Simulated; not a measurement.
# Gap series from Pd(110) / 4.0 Å vacuum / Pd(110), part 2 of 2

The current across several gaps between the same faces, first Pd(110) / 4.0 Å vacuum / Pd(110).

unnamed code; plane-wave DFT, PBE, PAW files; density and current solved under bias between two reservoirs (Landauer), atoms on ideal sites; PAW set soft_1.

So far. Step 2 (The sweep at 4.0 Å): I/V at 0.4 V is 0.2923 G0 per cell. The conductance at 0 V is 1.4 times that: the 0 V transmission averaged over ±0.2 eV is 0.43; the step from there to 0.29 is the change of the transmission under bias.

### 3. The sweep at 5.5 Å, gap 5.5 A, plane to plane

The gap changes to 5.5 Å.

The cell differs from the one that the last finished run ended in (c 62.008 → 63.508 Å).

The input, input.yaml:

```yaml
crystal:
  lattice:
    - [2.7505039575, 0.0, 0.0]
    - [0.0, 3.8898, 0.0]
    - [0.0, 0.0, 63.5080633194]
  atoms:
    - { symbol: Pd, position: [0.0, 0.0, 0.1102222243] }
    - { symbol: Pd, position: [0.5, 0.5, 0.131876986] }
    - { symbol: Pd, position: [0.0, 0.0, 0.1535317477] }
    - { symbol: Pd, position: [0.5, 0.5, 0.1751865095] }
    - { symbol: Pd, position: [0.0, 0.0, 0.1968412712] }
    - { symbol: Pd, position: [0.5, 0.5, 0.2184960329] }
    - { symbol: Pd, position: [0.0, 0.0, 0.2401507946] }
    - { symbol: Pd, position: [0.5, 0.5, 0.2618055564] }
    - { symbol: Pd, position: [0.0, 0.0, 0.2834603181] }
    - { symbol: Pd, position: [0.5, 0.5, 0.3051150798] }
    - { symbol: Pd, position: [0.0, 0.0, 0.3267698415] }
    - { symbol: Pd, position: [0.5, 0.5, 0.3484246033] }
    - { symbol: Pd, position: [0.0, 0.0, 0.370079365] }
    - { symbol: Pd, position: [0.5, 0.5, 0.3917341267] }
    - { symbol: Pd, position: [0.0, 0.0, 0.4133888884] }
    - { symbol: Pd, position: [0.5, 0.5, 0.4350436502] }
    - { symbol: Pd, position: [0.0, 0.0, 0.4566984119] }
    - { symbol: Pd, position: [0.0, 0.0, 0.5433015881] }
    - { symbol: Pd, position: [0.5, 0.5, 0.5649563498] }
    - { symbol: Pd, position: [0.0, 0.0, 0.5866111116] }
    - { symbol: Pd, position: [0.5, 0.5, 0.6082658733] }
    - { symbol: Pd, position: [0.0, 0.0, 0.629920635] }
    - { symbol: Pd, position: [0.5, 0.5, 0.6515753967] }
    - { symbol: Pd, position: [0.0, 0.0, 0.6732301585] }
    - { symbol: Pd, position: [0.5, 0.5, 0.6948849202] }
    - { symbol: Pd, position: [0.0, 0.0, 0.7165396819] }
    - { symbol: Pd, position: [0.5, 0.5, 0.7381944436] }
    - { symbol: Pd, position: [0.0, 0.0, 0.7598492054] }
    - { symbol: Pd, position: [0.5, 0.5, 0.7815039671] }
    - { symbol: Pd, position: [0.0, 0.0, 0.8031587288] }
    - { symbol: Pd, position: [0.5, 0.5, 0.8248134905] }
    - { symbol: Pd, position: [0.0, 0.0, 0.8464682523] }
    - { symbol: Pd, position: [0.5, 0.5, 0.868123014] }
    - { symbol: Pd, position: [0.0, 0.0, 0.8897777757] }
kpoints:
  mp_grid: { grid: [7, 5, 1] }
hamiltonian:
  xc: pbe
  pseudopotentials: { kind: paw, paw: { folder: soft_1 } }
scf:
  occupations: { method: fermi_dirac, width: 0.1 }
  max_iter: 80
output:
  current_voltage:
    leads: [[7, 9], [24, 26]]
    bias: [0.4, 0.8]
    kmesh: [16, 12]
    de: 0.036
    electrode_ends: [16, 17]
  write_potential: true
  write_density: true
  volumetric_format: npy
```

Run with:

```console
$ dft run input.yaml --threads 4 --pin off --max-ram 15360MiB --backend cpu --events-out ev --progress --plain --runs-dir out
```

Numbers of over 12 decimals in the logs are rounded to 6 here.

The log of the run:

```text
[...]
Crystal: 34 atoms, lattice volume = 679.467 Å³
Basis set: ecut = 420 eV, 13313 PW (Γ)
Bands: 368, of which v1, the nominal top of the filled ones, is band 306 counted from 1 (305 counted from 0)
Symmetry: 8 space group operations
[...]
k-points: 12 of 35
[...]
SCF iter   1: F=—  HF=-237106.854901 eV  |F-HF|=—  |Δ(HF+E_count)|=         —  Δρ=1.35e-1  dr2=2.07e2  ethr=3.10e-3  ⟨swp⟩=5.6  Hψ=17098  notcnv=0  defer=216
[...]
SCF iter  15: F=-237075.431098 eV  HF=-237075.431098 eV  |F-HF|=3.50e-8  |Δ(HF+E_count)|=   4.90e-8  Δρ=1.63e-6  dr2=3.87e-8  ethr=1.63e-11  ⟨swp⟩=11.4  Hψ=19888  notcnv=0
SCF 1 converged in 15 iterations: F = -237075.431098 eV  dr2 = 3.87e-8
[...]
bias +0 V, iteration  1: dr2 4.83e-1 eV, mean Fermi level 13.2533 eV
bias +0 V, iteration  2: dr2 1.62e-2 eV, mean Fermi level 13.2519 eV
bias +0 V, iteration  3: dr2 1.17e-2 eV, mean Fermi level 13.2547 eV
bias +0 V, iteration  4: dr2 1.54e-3 eV, mean Fermi level 13.2536 eV
bias +0 V, iteration  5: dr2 4.59e-4 eV, mean Fermi level 13.2540 eV
bias +0 V, iteration  6: dr2 4.74e-5 eV, mean Fermi level 13.2541 eV
bias +0 V, iteration  7: dr2 7.34e-6 eV, mean Fermi level 13.2541 eV
bias +0 V, iteration  8: dr2 3.58e-6 eV, mean Fermi level 13.2540 eV
bias +0 V, iteration  9: dr2 3.37e-7 eV, mean Fermi level 13.2540 eV
bias +0 V, iteration 10: dr2 6.20e-8 eV, mean Fermi level 13.2540 eV
bias +0.4 V, iteration  1: dr2 2.30e3 eV, mean Fermi level 13.3013 eV
bias +0.4 V, iteration  2: dr2 4.78e2 eV, mean Fermi level 13.2549 eV
bias +0.4 V, iteration  3: dr2 6.34e0 eV, mean Fermi level 13.2575 eV
bias +0.4 V, iteration  4: dr2 9.12e-1 eV, mean Fermi level 13.2541 eV
bias +0.4 V, iteration  5: dr2 2.05e-2 eV, mean Fermi level 13.2539 eV
bias +0.4 V, iteration  6: dr2 1.03e-2 eV, mean Fermi level 13.2541 eV
bias +0.4 V, iteration  7: dr2 5.93e-4 eV, mean Fermi level 13.2542 eV
bias +0.4 V, iteration  8: dr2 4.28e-4 eV, mean Fermi level 13.2542 eV
bias +0.4 V, iteration  9: dr2 5.19e-5 eV, mean Fermi level 13.2542 eV
bias +0.4 V, iteration 10: dr2 1.08e-5 eV, mean Fermi level 13.2541 eV
bias +0.4 V, iteration 11: dr2 5.47e-7 eV, mean Fermi level 13.2542 eV
bias +0.4 V, iteration 12: dr2 4.99e-7 eV, mean Fermi level 13.2541 eV
bias +0.4 V, iteration 13: dr2 2.34e-8 eV, mean Fermi level 13.2541 eV
bias +0.8 V, iteration  1: dr2 7.95e-4 eV, mean Fermi level 13.2544 eV
bias +0.8 V, iteration  2: dr2 1.52e-2 eV, mean Fermi level 13.2538 eV
bias +0.8 V, iteration  3: dr2 6.15e-4 eV, mean Fermi level 13.2541 eV
bias +0.8 V, iteration  4: dr2 2.44e-5 eV, mean Fermi level 13.2540 eV
bias +0.8 V, iteration  5: dr2 2.89e-5 eV, mean Fermi level 13.2540 eV
bias +0.8 V, iteration  6: dr2 7.87e-6 eV, mean Fermi level 13.2540 eV
bias +0.8 V, iteration  7: dr2 2.19e-6 eV, mean Fermi level 13.2540 eV
bias +0.8 V, iteration  8: dr2 2.45e-7 eV, mean Fermi level 13.2539 eV
bias +0.8 V, iteration  9: dr2 1.64e-7 eV, mean Fermi level 13.2539 eV
bias +0.8 V, iteration 10: dr2 1.86e-7 eV, mean Fermi level 13.2539 eV
bias +0.8 V, iteration 11: dr2 1.88e-8 eV, mean Fermi level 13.2539 eV
transmission: 240 of 2394 steps passed
transmission: 480 of 2394 steps passed
[...]
transmission: 2457 of 2457 steps passed
[...]
SCF converged after 15 iterations
Free energy (F): -237075.431098 eV
[...]
Internal energy: -237073.209386 eV  (E = F + TS)
E sigma→0 (E₀):  -237074.320242 eV
Entropy (-TS):   -2.221712 eV (-65.344 meV/atom)
Fermi energy:    13.249074 eV
[...]
--- Band table (eV; the first three rows and the last of 12) ---
  k-point 0: bands = [... 302 lower, 13.0614, 13.0615, 13.0796, 13.0796, 13.1447, 13.1448, 13.2135, 13.2579, ... 58 higher]
  k-point 1: bands = [... 302 lower, 13.0223, 13.0224, 13.0245, 13.0245, 13.1330, 13.1750, 13.1750, 13.1956, ... 58 higher]
  k-point 2: bands = [... 302 lower, 12.9688, 12.9689, 12.9733, 12.9733, 13.0760, 13.0761, 13.0904, 13.0904, ... 58 higher]
  k-point 11: bands = [... 302 lower, 13.3457, 13.3457, 13.3598, 13.3616, 13.7201, 13.7223, 14.4119, 14.4161, ... 58 higher]
--- Current–voltage curve ---
[...]
electrodes : end at 29.00 and 34.50 Å
  density    : 417 bands, filled at a thermal energy of 1.000e-1 eV; current at 300 K
[...]
At 0 V the conductance is 2.5230e-6 S, 2.3582e13 S/m².
```

Elapsed: 44 min, on 4 threads of Arm Neoverse V1, shared host; peak memory 7.5 GiB.

Numbers from this step:

```
free energy                               : -237075.4311 eV
energy at zero smearing                   : -237074.3202 eV
Fermi energy                              : 13.25 eV
conductance at 0 V                        : 2.36e13 S/m²
conductance at 0 V per cell               : 0.03256 G₀
current at 0.4 V                          : 8.05e-7 A
voltage drop at 0.4 V                     : 0.3984 V
current at 0.8 V                          : 1.61e-6 A
voltage drop at 0.8 V                     : 0.7968 V
I/V at the lowest positive bias, per cell : 0.02598 G₀
```

Cell area 10.699 Å². Table of current through one cell, I by bias:

```csv
bias (V),"current through one cell, I (μA)"
0.000,0
0.400,0.805
0.800,1.61
```

Curves for up to five of the biases; the window between the two Fermi levels is ±V/2. Transmission per spin, zone mean against energy, zero at the mean Fermi level; read off at these points:

```csv
energy (eV),0 V,0.4 V,0.8 V
-0.684,-,-,0.0137
-0.648,-,-,0.0151
-0.576,-,-,0.0210
-0.540,-,-,0.0193
-0.504,-,-,0.0184
-0.432,-,0.0254,0.0197
-0.396,-,0.0259,0.0177
-0.360,-,0.0285,0.0185
-0.324,-,0.0280,0.0192
-0.252,0.0338,0.0269,0.0214
-0.216,0.0350,0.0229,0.0218
-0.180,0.0365,0.0235,0.0219
-0.144,0.0381,0.0225,0.0242
-0.108,0.0344,0.0237,0.0245
-0.072,0.0483,0.0252,0.0244
-0.036,0.0342,0.0257,0.0248
0.000,0.0282,0.0252,0.0247
0.036,0.0387,0.0274,0.0263
0.072,0.0303,0.0266,0.0276
0.108,0.0278,0.0277,0.0280
0.180,0.0279,0.0265,0.0302
0.216,0.0267,0.0269,0.0317
0.252,0.0276,0.0256,0.0330
0.324,-,0.0287,0.0357
0.360,-,0.0296,0.0322
0.396,-,0.0279,0.0299
0.432,-,0.0307,0.0302
0.504,-,-,0.0313
0.540,-,-,0.0325
0.576,-,-,0.0333
0.648,-,-,0.0348
0.684,-,-,0.0359
```

The open channels of the leads at 0 V, zone mean by energy, zero at the Fermi level:

```csv
energy (eV),channels left,channels right
-0.288,3.25,3.25
-0.252,3.34,3.34
-0.216,3.30,3.30
-0.180,3.17,3.17
-0.144,3.29,3.29
-0.108,2.99,2.99
-0.072,2.77,2.77
-0.036,2.58,2.58
0.000,2.17,2.17
0.036,1.95,1.95
0.072,1.72,1.72
0.108,1.66,1.66
0.144,1.58,1.58
0.180,1.53,1.53
0.216,1.23,1.23
0.252,1.22,1.22
0.288,0.943,0.943
```

The Hartree potential energy less that at 0 V, planar mean by z:

```csv
z (Å),0.4 V (eV),0.8 V (eV)
0,7.0e-5,0.00121
2,0.0714,0.144
4,0.143,0.285
6,0.198,0.395
8,0.200,0.399
10,0.200,0.400
12,0.200,0.399
14,0.200,0.399
16,0.199,0.398
18,0.199,0.398
20,0.198,0.396
22,0.199,0.399
24,0.199,0.397
26,0.200,0.399
28,0.197,0.394
30,0.186,0.373
32,-0.0319,-0.0620
34,-0.198,-0.396
36,-0.198,-0.397
38,-0.200,-0.400
40,-0.199,-0.398
42,-0.199,-0.399
44,-0.200,-0.400
46,-0.199,-0.399
48,-0.199,-0.399
50,-0.200,-0.400
52,-0.200,-0.400
54,-0.200,-0.400
56,-0.200,-0.400
58,-0.190,-0.378
60,-0.125,-0.248
62,-0.0537,-0.106
```

I/V at 0.4 V is 0.02598 G0 per cell, against 0.2923 at 4 Å. The conductance at 0 V is 1.3 times that: the 0 V transmission averaged over ±0.2 eV is 0.034; the step from there to 0.026 is the change of the transmission under bias.

By hand for the two widest gaps: β = ln(0.292/0.0260) / (5.5 − 4) Å = 1.61 Å⁻¹, and ħ²β²/8m = 0.9525 eV Å² × β² = 2.48 eV.

### 4. Differences of the sweep at 4.0 Å

This step: plane-wave DFT, PBE, PAW files; density and current solved under bias between two reservoirs (Landauer), differences of the sweep; PAW set soft_1.

The dI/dV by differences by bias:

```csv
bias (V),dI/dV by differences (G0 a cell)
0.200,0.292
0.600,0.262
```

### 5. Differences of the sweep at 5.5 Å

The dI/dV by differences by bias:

```csv
bias (V),dI/dV by differences (G0 a cell)
0.200,0.0260
0.600,0.0261
```

### 6. The decay with the gap

This step: plane-wave DFT, PBE, PAW files; density and current solved under bias between two reservoirs (Landauer), atoms on ideal sites; fit of ln against the gap; PAW set soft_1.

Table of conductance at 0 V by gap:

```csv
gap (Å),conductance at 0 V (S/m²)
4.000,3.0e14
5.500,2.4e13
```

The current at 0.8 V by gap:

```csv
gap (Å),current at 0.8 V (μA)
4.000,17.2
5.500,1.61
```

### 7. Summary of results

```yaml
i_v_at_0p4_v_gap_4_a: 0.2923 G0 per cell
i_v_at_0p4_v_gap_5p5_a: 0.02598 G0 per cell
decay_constant_beta_between_the_two_widest_gaps: 1.61 Å⁻¹
apparent_barrier_2beta_2_8m_from_the_widest_gaps: 2.48 eV
```

Between the two widest gaps the current (at 0.4 V) falls by a factor of 5.0 per ångström (β = 1.6 Å⁻¹), an apparent barrier of 2.5 eV. The gaps are counted from plane to plane of nuclei. That is far under a work function; overlap of the surface potentials can't be assumed to explain it, and resonant states of the two faces may carry the current. The conductance at 0 V is 1.4 times I/V at 4 Å and 1.3 times I/V at 5.5 Å. At 5.5 Å the 0 V transmission averaged over ±0.2 eV is 0.034; the step from there to 0.026 is the change of the transmission under bias. The decay is taken from the current. At 0.8 V the share of the bias that falls between the cuts in the two leads rises from 95 % at 4 Å to 99.6 % at 5.5 Å. On every other k-point the current at 4 Å differs by up to 3.4 % (at 0.4 V), a sign, though no proof, that the mesh serves.

[Logs are printed without paths, hosts, clocks, repeated set-up lines and the standing remarks that a program may print on its own settings, such as how far it seeks lower states.]

[Hosts, paths, dates, database ids (printed as entryN), source tags and the programs' standing remarks are cut or masked in the printed files.]
